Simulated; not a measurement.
# F-CC-F chair monolayer in a perpendicular field, part 2 of 3

Wanted: the out-of-plane response of the F-CC-F chair monolayer. A positive field points along +c.

Plane-wave DFT, LDA, built-in PAW.

So far. Step 2 (Relaxation): The lattice constant a goes from 2.508 to 2.554 Å.

In doubt: Bader basins on short bonds can need a finer grid (steps 3, 8), which would bear on Bader charges.

**3. Single point, field 0**

A sawtooth potential applies the field, turning back in the middle of the vacuum. With the dipole correction the typed value is the field outside the slab. The induced dipole is small, so the SCF threshold is tight.

The cell differs from the one that the last finished run ended in (c 30.133 → 21.198 Å).

input.yaml

```yaml
crystal:
  lattice:
    - [2.5537322869, 0.0, 0.0]
    - [-1.2768661434, 2.2115970349, 0.0]
    - [0.0, 0.0, 21.1977106281]
  atoms:
    - { symbol: F, position: [0.6666666667, 0.3333333333, 0.4245741513] }
    - { symbol: C, position: [0.6666666667, 0.3333333333, 0.488376379] }
    - { symbol: C, position: [0.3333333333, 0.6666666667, 0.511623621] }
    - { symbol: F, position: [0.3333333333, 0.6666666667, 0.5754258487] }
kpoints:
  mp_grid: { grid: [24, 24, 1] }
  band_path:
    path: [[0, 0, 0], [0.5, 0, 0], [0.33333333, 0.33333333, 0], [0, 0, 0]]
    npoints: 16
hamiltonian:
  xc: lda
scf:
  occupations: { method: fermi_dirac, width: 0.05 }
  convergence: { dr2_threshold: 1.0e-10 }
efield:
  axis: 3
  dipole_correction: true
  ramp_position: 0.97
  ramp_width: 0.06
  amplitude: 0
output:
  dos: { projected: true, e_range: [-6, 5] }
  bader: true
  write_potential: true
  write_density: true
  volumetric_format: npy
  elf: true
```

Run with:

```console
$ dft run input.yaml --threads 2 --pin off --max-ram 3072MiB --backend cpu --events-out ev --progress --plain --runs-dir out
```

Numbers of over 12 decimals in the logs are rounded to 6 here.

The program printed:

```text
[...]
Crystal: 4 atoms, lattice volume = 119.721 Å³
Basis set: ecut = 420 eV, 2381 PW (Γ)
Bands: 15, of which v1, the nominal top of the filled ones, is band 11 counted from 1 (10 counted from 0)
Symmetry: 6 space group operations
k-points: 61 of 576 (time reversal used)
[...]
SCF iter   1: F=—  HF=-2071.456478 eV  |F-HF|=—  |Δ(HF+E_count)|=         —  Δρ=7.34e-3  dr2=3.83e-2  ethr=1.77e-3  p=0.000 e·Å  D=8.00e-14 V/Å  ΔV_dip=-0.00 eV  dr2_dipole=1.75e-9  V_vac-E_F(+/−)=5.85/5.85 eV  ⟨swp⟩=7.4  Hψ=6008  notcnv=0
efield: sawtooth ramp at fractional position 0.9700 (set: `efield.ramp_position`, or a place that a band, a saddle search or an elastic batch's reference lends), width 0.0600; the density the first Hamiltonian is built on has a dipole p = 0.000 e·Å; the dipole correction subtracts the counter field D = 8.00e-14 V/Å, which shifts the + side's vacuum level by -0.00 eV against the − side's; the planar-averaged density in the ramp window peaks in size at 1.0e-5 e/Å³
[...]
SCF iter   2: F=—  HF=-2071.448929 eV  |F-HF|=—  |Δ(HF+E_count)|=   7.55e-3  Δρ=3.18e-3  dr2=7.88e-3  ethr=1.74e-4  p=-0.000 e·Å  D=-3.63e-5 V/Å  ΔV_dip=0.00 eV  dr2_dipole=1.12e-8  V_vac-E_F(+/−)=6.07/6.07 eV  ⟨swp⟩=2.6  Hψ=2407  notcnv=0
[...]
SCF iter  10: F=-2071.447339 eV  HF=-2071.447339 eV  |F-HF|=1.00e-11  |Δ(HF+E_count)|=  5.78e-11  Δρ=1.88e-7  dr2=2.22e-11  ethr=1.00e-12  p=0.000 e·Å  D=9.13e-8 V/Å  ΔV_dip=-0.00 eV  dr2_dipole=3.66e-14  V_vac-E_F(+/−)=6.26/6.26 eV  ⟨swp⟩=6.5  Hψ=3118  notcnv=0
SCF 1 converged in 10 iterations: F = -2071.447339 eV  dr2 = 2.22e-11
[...]
NSCF: frozen V_eff on 49 k-points
efield: sawtooth ramp at fractional position 0.9700 (kept from the solve that this one continues, or follows in the run), width 0.0600; the density the first Hamiltonian is built on has a dipole p = 0.000 e·Å; the dipole correction subtracts the counter field D = 9.13e-8 V/Å, which shifts the + side's vacuum level by -0.00 eV against the − side's; the planar-averaged density in the ramp window peaks in size at 1.2e-5 e/Å³
[...]
SCF converged after 10 iterations
Free energy (F): -2071.447339 eV
[...]
Internal energy: -2071.447339 eV  (E = F + TS)
E sigma→0 (E₀):  -2071.447339 eV
Fermi energy:    -2.724319 eV
Dipole field:    D = -0.000000 V/Å  (p = -0.000000 e·Å, saw-weighted, corrected)
Work function:   Φ+ = 6.2584 eV   Φ− = 6.2583 eV
Levels:          The Fermi level and band energies are counted from a zero that moves with the ramp; work functions are not
[...]
--- Band table (eV; the first three rows and the last of 61) ---
  k-point 0: bands = [... 7 lower, -7.5651, -7.5651, -4.2844, -4.2844, -1.2214, 3.2152, 3.2152, 3.2329]
  k-point 1: bands = [... 7 lower, -7.6000, -7.5724, -4.4146, -4.3322, -1.1121, 3.2094, 3.3088, 3.3394]
  k-point 2: bands = [... 7 lower, -7.7020, -7.5944, -4.7593, -4.4617, -0.8328, 3.2453, 3.4707, 3.6853]
  k-point 60: bands = [... 7 lower, -9.7663, -8.2079, -8.2079, -7.5557, 4.8734, 4.8734, 6.4909, 8.7462]
--- Bader charges: 4 sites ---
  site symbol  charge [e]  shift [e]
     0      F     -0.6135     0.0043
     1      C      0.6135     0.0043
     2      C      0.6135     0.0043
     3      F     -0.6135     0.0043
  estimated error of the sums over rays = 6.0e-4 e
```

It took 23 s on 2 threads of AMD EPYC 9R45, shared host; peak memory 0.49 GiB.

This step gave:

| Quantity | Value |
| --- | --- |
| gap on the k-mesh | 3.063 eV |
| dipole along the normal | -1.60e-7 e·Å |
| gap along the path | 3.063 eV |
| smallest direct gap along the path | 3.063 eV |
| ionisation energy, upper face | 7.818 eV |
| electron affinity, upper face | 4.755 eV |
| gap, the smaller of path and mesh | 3.063 eV |

Running mean over a fixed 2.5 Å (it still follows the layers) of the planar mean; the ramp of the sawtooth is left out. The electron's electrostatic potential energy less the Fermi level by z:

| z (Å) | electron's electrostatic potential energy less the Fermi level (eV) |
| --- | --- |
| 3.0 | 6.26 |
| 3.5 | 6.26 |
| 4.0 | 6.26 |
| 4.5 | 6.26 |
| 5.0 | 6.26 |
| 5.5 | 6.26 |
| 6.0 | 6.26 |
| 6.5 | 6.25 |
| 7.0 | 6.16 |
| 7.5 | 5.12 |
| 8.0 | 2.69 |
| 8.5 | 0.640 |
| 9.0 | -2.63 |
| 9.5 | -7.92 |
| 10.0 | -11.2 |
| 10.5 | -10.9 |
| 11.0 | -11.3 |
| 11.5 | -9.77 |
| 12.0 | -4.64 |
| 12.5 | -0.312 |
| 13.0 | 1.78 |
| 13.5 | 4.22 |
| 14.0 | 5.98 |
| 14.5 | 6.23 |
| 15.0 | 6.26 |
| 15.5 | 6.26 |
| 16.0 | 6.26 |
| 16.5 | 6.26 |
| 17.0 | 6.26 |
| 17.5 | 6.26 |
| 18.0 | 6.26 |

The density of states has structure finer than the step of the table below, so its rows give means over 0.25 eV, whole bins alone (the curve runs from -6 to 3.48 eV). Peaks (eV: height): -5.810: 8.35, -5.370: 6.69, -3.110: 2.13.

The density of states by energy, zero at the Fermi level of the run, which the smearing sets inside the gap; means over each step:

| energy (eV) | density of states (states/eV a cell) |
| --- | --- |
| -5.75 | 4.27 |
| -5.50 | 3.27 |
| -5.25 | 3.73 |
| -5.00 | 2.59 |
| -4.75 | 1.06 |
| -4.50 | 0.880 |
| -4.25 | 0.879 |
| -4.00 | 0.908 |
| -3.75 | 0.968 |
| -3.50 | 1.08 |
| -3.25 | 1.36 |
| -3.00 | 1.49 |
| -2.75 | 0.917 |
| -2.50 | 0.707 |
| -2.25 | 0.572 |
| -2.00 | 0.475 |
| -1.75 | 0.402 |
| -1.50 | 0.0636 |
| -1.25 | 0 |
| -1.00 | 0 |
| -0.75 | 0 |
| -0.50 | 0 |
| -0.25 | 0 |
| 0.00 | 0 |
| 0.25 | 0 |
| 0.50 | 0 |
| 0.75 | 0 |
| 1.00 | 0 |
| 1.25 | 0 |
| 1.50 | 0.0472 |
| 1.75 | 0.136 |
| 2.00 | 0.163 |
| 2.25 | 0.194 |
| 2.50 | 0.231 |
| 2.75 | 0.278 |
| 3.00 | 0.339 |
| 3.25 | 0.427 |

Projected DOS per atom over height of the atomic layer and energy from the Fermi level. Layers: F C C F from below.

Ten even steps from '0' (0.00 states/eV) to '9' (1.68 states/eV), each cell a mean:
```
0000
0000
0000
0000
0000
0000
0000
0000
0000
0000
0000
0000
0000
0000
1111
2112
2002
2002
2002
5005
9009
9119
```
Columns: height of the atomic layer (Å) from 9 to 12.2 (not evenly spaced); rows upwards: energy from the Fermi level (eV) from -5.96 to 3.49.

The electronic bands at the labelled points (eV, zero at the Fermi level of the run, which the smearing sets inside the gap):

| point | band 8 | band 9 | band 10 | band 11 | band 12 | band 13 | band 14 | band 15 |
| --- | --- | --- | --- | --- | --- | --- | --- | --- |
| Γ | -4.84 | -4.84 | -1.56 | -1.56 | 1.50 | 5.94 | 5.94 | 5.96 |
| halfway | -5.78 | -5.09 | -4.17 | -2.52 | 3.20 | 6.50 | 7.73 | 8.14 |
| M | -6.52 | -5.98 | -5.37 | -3.09 | 3.83 | 7.48 | 7.70 | 11.37 |
| halfway | -6.75 | -5.78 | -5.52 | -3.91 | 5.83 | 7.70 | 8.54 | 10.29 |
| K | -7.04 | -5.48 | -5.48 | -4.83 | 7.60 | 7.60 | 9.22 | 11.47 |
| halfway | -5.70 | -5.67 | -4.19 | -3.19 | 4.09 | 7.41 | 8.32 | 8.43 |
| Γ | -4.84 | -4.84 | -1.56 | -1.56 | 1.50 | 5.94 | 5.94 | 5.96 |

The electronic bands as a text plot (rows in eV, shown from -9.6 to 6.0 only):

```
    5.6 |+++                      ++           ++              ++
    5.0 |                        +               ++
    4.3 |                      ++                  +++
    3.7 |            ++++++++++                       +
    3.0 |       +++++                                  +++
    2.4 |    +++                                          +++
    1.8 |++++                                                ++++
    1.1 |
    0.5 |
   -0.2 |
   -0.8 |
   -1.5 |****                                                ****
   -2.1 |  ********                                      ******
   -2.8 |    ***   ***********                        *** **
   -3.4 |       *             ****               ***** ***
   -4.1 |        ***              ****         **   ***
   -4.7 |********   **                ********* ****      *******
   -5.4 |    ***********************************    *********
   -6.0 |****      ******************       **********      *****
   -6.7 |   *******      **************     *****        ******
   -7.3 |    ***   *****               *****          *** **
   -7.9 |       ***     ********                 *****   *
   -8.6 |          *******      **          *****   *****
   -9.2 |                 ********************** ***
         Γ                   M           K                      Γ
```

Electrostatic potential energy in the ca plane at fractional y = 0.333, with atoms of F and C within 0.2 Å of it. With pseudopotentials it is smooth inside the atoms' cores, unlike the true potential.

Ten even steps from '0' (-45 eV) to '9' (4 eV), each cell a mean:
```
99999999999999999997457435789999999999999999
99999999999999999982003001789999999999999999
99999999999999999971001000689999999999999999
99999999999999999983115102789999999999999999
99999999999999999998667546789999999999999999
99999999999999999999998876788899999999999999
99999999999999999999998876688899999999999999
99999999999999999999998777788999999999999999
```
Columns run along c (16.0 Å, from fractional 0.08 to 0.83 of the cell; values clipped at the 3rd and 97th percentile), rows up along a (2.6 Å). Atoms in or near the plane, at fractional coordinates: F at (0.42, 0.67), C at (0.49, 0.67).

ELF in the ca plane at fractional y = 0.333, with atoms of F and C within 0.2 Å of it. It is the smooth field of the valence electrons, not physical close to the nuclei.

Values, 5 rows by 16 columns, each cell a mean:
```
0.00 0.00 0.00 0.00 0.00 0.01 0.37 0.77 0.52 0.52 0.14 0.08 0.00 0.00 0.00 0.00
0.00 0.00 0.00 0.00 0.00 0.01 0.43 0.65 0.41 0.33 0.02 0.01 0.00 0.00 0.00 0.00
0.00 0.00 0.00 0.00 0.00 0.00 0.35 0.76 0.52 0.53 0.18 0.10 0.00 0.00 0.00 0.00
0.00 0.00 0.00 0.00 0.00 0.00 0.07 0.25 0.33 0.50 0.54 0.34 0.01 0.00 0.00 0.00
0.00 0.00 0.00 0.00 0.00 0.00 0.08 0.28 0.33 0.51 0.54 0.34 0.01 0.00 0.00 0.00
```
Columns run along c (16.0 Å, from fractional 0.08 to 0.83 of the cell), rows up along a (2.6 Å). Atoms in or near the plane, at fractional coordinates: F at (0.42, 0.67), C at (0.49, 0.67).

Valence density in the ca plane at fractional y = 0.333, with atoms of F and C within 0.2 Å of it. It is the smooth field of the valence electrons, not physical close to the nuclei.

Ten steps, logarithmic in the rise over the least value, from '0' (0 e/Å³) to '9' (12 e/Å³), each cell a mean:
```
00000000000000000025654455322210000000000000
00000000000000000137985555311100000000000000
00000000000000000148986565311000000000000000
00000000000000000036875555311110000000000000
00000000000000000024553454322221000000000000
00000000000000000001222344333431000000000000
00000000000000000001111234334431000000000000
00000000000000000012322344323331000000000000
```
Columns run along c (16.0 Å, from fractional 0.08 to 0.83 of the cell), rows up along a (2.6 Å). Atoms in or near the plane, at fractional coordinates: F at (0.42, 0.67), C at (0.49, 0.67).

The gap is 3.06 eV, with the valence edge 7.82 eV and the conduction edge 4.76 eV under the upper vacuum level.

**4. Single point, field 0.05 V/Å**

Changes to input.yaml since step 3:

```diff
@@ -25,6 +25,4 @@
   ramp_width: 0.06
-  amplitude: 0
+  amplitude: 0.05
 output:
-  dos: { projected: true, e_range: [-6, 5] }
-  bader: true
   write_potential: true
@@ -32,2 +30 @@
   volumetric_format: npy
-  elf: true
```

The program printed:

```text
[...]
Crystal: 4 atoms, lattice volume = 119.721 Å³
Basis set: ecut = 420 eV, 2381 PW (Γ)
Bands: 15, of which v1, the nominal top of the filled ones, is band 11 counted from 1 (10 counted from 0)
Symmetry: 6 space group operations
k-points: 61 of 576 (time reversal used)
[...]
--- Band table (eV; the first three rows and the last of 61) ---
  k-point 0: bands = [... 7 lower, -7.5650, -7.5650, -4.2845, -4.2845, -1.2214, 3.1409, 3.2152, 3.2152]
  k-point 1: bands = [... 7 lower, -7.5999, -7.5723, -4.4146, -4.3322, -1.1122, 3.1711, 3.2550, 3.3394]
  k-point 2: bands = [... 7 lower, -7.7020, -7.5943, -4.7593, -4.4617, -0.8329, 3.2314, 3.3968, 3.6945]
  k-point 60: bands = [... 7 lower, -9.7664, -8.2202, -8.1956, -7.5557, 4.8666, 4.8801, 6.4908, 8.7422]
[key lines of the parts left out:]
SCF converged after 11 iterations
Free energy (F): -2071.447473 eV
Fermi energy:    -2.724364 eV
Dipole field:    D = 0.008096 V/Å  (p = 0.005357 e·Å, saw-weighted, corrected)
```

It took 7.3 s on 2 threads; peak memory 0.47 GiB; 11 s of CPU time.

The dipole is 0.00536 e·Å, and the gap 3.063 eV.

**5. Atoms held, field -0.05 V/Å**

Changes to input.yaml since step 4:

```diff
@@ -25,3 +25,3 @@
   ramp_width: 0.06
-  amplitude: 0.05
+  amplitude: -0.05
 output:
```

The program printed:

```text
[...]
Crystal: 4 atoms, lattice volume = 119.721 Å³
Basis set: ecut = 420 eV, 2381 PW (Γ)
Bands: 15, of which v1, the nominal top of the filled ones, is band 11 counted from 1 (10 counted from 0)
Symmetry: 6 space group operations
k-points: 61 of 576 (time reversal used)
[...]
--- Band table (eV; the first three rows and the last of 61) ---
  k-point 0: bands = [... 7 lower, -7.5650, -7.5650, -4.2845, -4.2845, -1.2214, 3.1409, 3.2152, 3.2152]
  k-point 1: bands = [... 7 lower, -7.5999, -7.5723, -4.4146, -4.3322, -1.1122, 3.1711, 3.2550, 3.3394]
  k-point 2: bands = [... 7 lower, -7.7020, -7.5943, -4.7593, -4.4617, -0.8329, 3.2314, 3.3968, 3.6945]
  k-point 60: bands = [... 7 lower, -9.7664, -8.2202, -8.1956, -7.5557, 4.8666, 4.8801, 6.4908, 8.7422]
[key lines of the parts left out:]
SCF converged after 11 iterations
Free energy (F): -2071.447473 eV
Fermi energy:    -2.724365 eV
Dipole field:    D = -0.008096 V/Å  (p = -0.005357 e·Å, saw-weighted, corrected)
```

Run time: 7.8 s. Hardware: 2 threads; peak memory 0.45 GiB; 12 s of CPU time.

The dipole is -0.00536 e·Å, and the gap 3.063 eV.

**6. Atoms held, field 0.1 V/Å**

Changes to input.yaml since step 5:

```diff
@@ -25,3 +25,3 @@
   ramp_width: 0.06
-  amplitude: -0.05
+  amplitude: 0.1
 output:
```

The program printed:

```text
[...]
Crystal: 4 atoms, lattice volume = 119.721 Å³
Basis set: ecut = 420 eV, 2381 PW (Γ)
Bands: 15, of which v1, the nominal top of the filled ones, is band 11 counted from 1 (10 counted from 0)
Symmetry: 6 space group operations
k-points: 61 of 576 (time reversal used)
[...]
--- Band table (eV; the first three rows and the last of 61) ---
  k-point 0: bands = [... 7 lower, -7.5648, -7.5648, -4.2844, -4.2844, -1.2217, 2.9793, 3.2152, 3.2152]
  k-point 1: bands = [... 7 lower, -7.5997, -7.5720, -4.4145, -4.3321, -1.1124, 3.0272, 3.2372, 3.3393]
  k-point 2: bands = [... 7 lower, -7.7019, -7.5941, -4.7592, -4.4617, -0.8332, 3.1533, 3.3156, 3.6944]
  k-point 60: bands = [... 7 lower, -9.7668, -8.2325, -8.1833, -7.5555, 4.8598, 4.8867, 6.4907, 8.7382]
[key lines of the parts left out:]
SCF converged after 11 iterations
Free energy (F): -2071.447875 eV
Fermi energy:    -2.724477 eV
Dipole field:    D = 0.016191 V/Å  (p = 0.010712 e·Å, saw-weighted, corrected)
```

The job ended after 7.9 s (2 threads; peak memory 0.46 GiB; 12 s of CPU time).

The dipole is 0.0107 e·Å, and the gap 3.063 eV.

**7. Atoms held, field 0.2 V/Å**

Changes to input.yaml since step 6:

```diff
@@ -25,3 +25,3 @@
   ramp_width: 0.06
-  amplitude: 0.1
+  amplitude: 0.2
 output:
```

The program printed:

```text
[...]
Crystal: 4 atoms, lattice volume = 119.721 Å³
Basis set: ecut = 420 eV, 2381 PW (Γ)
Bands: 15, of which v1, the nominal top of the filled ones, is band 11 counted from 1 (10 counted from 0)
Symmetry: 6 space group operations
k-points: 61 of 576 (time reversal used)
[...]
--- Band table (eV; the first three rows and the last of 61) ---
  k-point 0: bands = [... 7 lower, -7.5637, -7.5637, -4.2844, -4.2844, -1.2227, 2.5780, 3.2149, 3.2149]
  k-point 1: bands = [... 7 lower, -7.5989, -7.5711, -4.4145, -4.3321, -1.1135, 2.6304, 3.2284, 3.3391]
  k-point 2: bands = [... 7 lower, -7.7015, -7.5933, -4.7591, -4.4615, -0.8342, 2.7852, 3.2737, 3.6002]
  k-point 60: bands = [... 7 lower, -9.7681, -8.2572, -8.1587, -7.5546, 4.8459, 4.8998, 6.4904, 8.7299]
[key lines of the parts left out:]
SCF converged after 11 iterations
Free energy (F): -2071.449482 eV
Fermi energy:    -2.724938 eV
Dipole field:    D = 0.032383 V/Å  (p = 0.021425 e·Å, saw-weighted, corrected)
```

Wall time 6.8 s (2 threads); peak memory 0.47 GiB.

The dipole is 0.0214 e·Å, and the gap 3.062 eV.

**8. Single point, field 0.3 V/Å**

Changes to input.yaml since step 7:

```diff
@@ -25,4 +25,6 @@
   ramp_width: 0.06
-  amplitude: 0.2
+  amplitude: 0.3
 output:
+  dos: { projected: true, e_range: [-6, 5] }
+  bader: true
   write_potential: true
@@ -30 +32,2 @@
   volumetric_format: npy
+  elf: true
```

The program printed:

```text
[...]
Crystal: 4 atoms, lattice volume = 119.721 Å³
Basis set: ecut = 420 eV, 2381 PW (Γ)
Bands: 15, of which v1, the nominal top of the filled ones, is band 11 counted from 1 (10 counted from 0)
Symmetry: 6 space group operations
k-points: 61 of 576 (time reversal used)
[...]
k-point 2: bands = [... 7 lower, -7.7009, -7.5920, -4.7588, -4.4614, -0.8360, 2.3267, 3.1893, 3.3660]
  k-point 60: bands = [... 7 lower, -9.7704, -8.2818, -8.1341, -7.5531, 4.8318, 4.9126, 6.4898, 8.7211]
--- Bader charges: 4 sites ---
  site symbol  charge [e]  shift [e]
     0      F     -0.6195     0.0043
     1      C      0.6092     0.0045
     2      C      0.6177     0.0041
     3      F     -0.6074     0.0042
  estimated error of the sums over rays = 6.1e-4 e
[key lines of the parts left out:]
SCF converged after 12 iterations
Free energy (F): -2071.452160 eV
Fermi energy:    -2.725709 eV
Dipole field:    D = 0.048575 V/Å  (p = 0.032138 e·Å, saw-weighted, corrected)
```

Run time: 25 s. Hardware: 2 threads; peak memory 0.47 GiB.

The dipole is 0.0321 e·Å, and the gap 3.060 eV.

[end of part 2 of 3]

[Logs are printed without paths, hosts, clocks, repeated set-up lines and the standing remarks that a program may print on its own settings, such as how far it seeks lower states.]

[Hosts, paths, dates, database ids (printed as entryN), source tags and the programs' standing remarks are cut or masked in the printed files.]

[Maps of the electrostatic potential energy from the program leave out the sawtooth potential of an applied field or a dipole correction, so their vacuum need not be flat; planar profiles and work functions include it.]

[The density of states shown here was stored with 400 of the rows of the run's finer table, so its peaks can read low, often by over a quarter, or be missed, and its means over a window can be off by a tenth or more.]
